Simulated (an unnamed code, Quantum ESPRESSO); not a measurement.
# In2S2, 2 layers, AA' stacking: the dipole at a withheld member of a series

**Set-up.** Quantum ESPRESSO 7.5, PBE, GBRV ultrasoft. Cell and atoms are relaxed without a field with a D3(BJ) correction and then held. Sawtooth field with dipole correction, 17 Å of vacuum in the starting cell, Fermi-Dirac smearing of 0.002 Ry; bands along a path at each field. The series steps the field along the normal.

| field along the normal | dipole (e Å) |
| --- | --- |
| 0 V/Å | −0.000 |
| 0.05 V/Å | 0.049 |
| 0.2 V/Å | 0.197 |
| 0.3 V/Å | 0.296 |
| 0.4 V/Å | 0.394 |

One more run was made and is withheld. What is the dipole at 0.1 V/Å?

By hand: The rows at 0.05 V/Å and 0.2 V/Å give a slope of (0.197 − (0.049))/(0.2 − (0.05)) = 0.9867, so a straight line gives 0.098 e Å. A parabola through these and the row at 0 V/Å gives 0.098 e Å.

**The withheld run.** 0.098 e Å. The line misses by 0.000 and the parabola by 0.000 e Å. Both misses are under 5 % of the step from the nearer row.

Caveats: Ions are held; semilocal gaps are too small; in strong fields empty levels can belong to the vacuum; one stacking. Members without a usable value, or on the other side of zero field or charge, are not listed.

Wall times in the study that this comes from, which may hold more runs than are used here (PBE, InS, 8 atoms), all on 4 MPI ranks of Arm Neoverse V2, shared host:

| program | run | k-mesh | cutoff | runs | wall time |
| --- | --- | --- | --- | --- | --- |
| Quantum ESPRESSO's pw.x | SCF | 6×6×1 | 40 Ry | 11 | 64 s to 2.5 min each |
| Quantum ESPRESSO's pp.x | post-processing | – | – | 11 | 1.1 to 1.2 s each |
| Quantum ESPRESSO's pw.x | bands at fixed density | – | 40 Ry | 11 | 64 to 72 s each |

Each time is that of one step. Some steps read the files of earlier runs, which need not all be listed here.
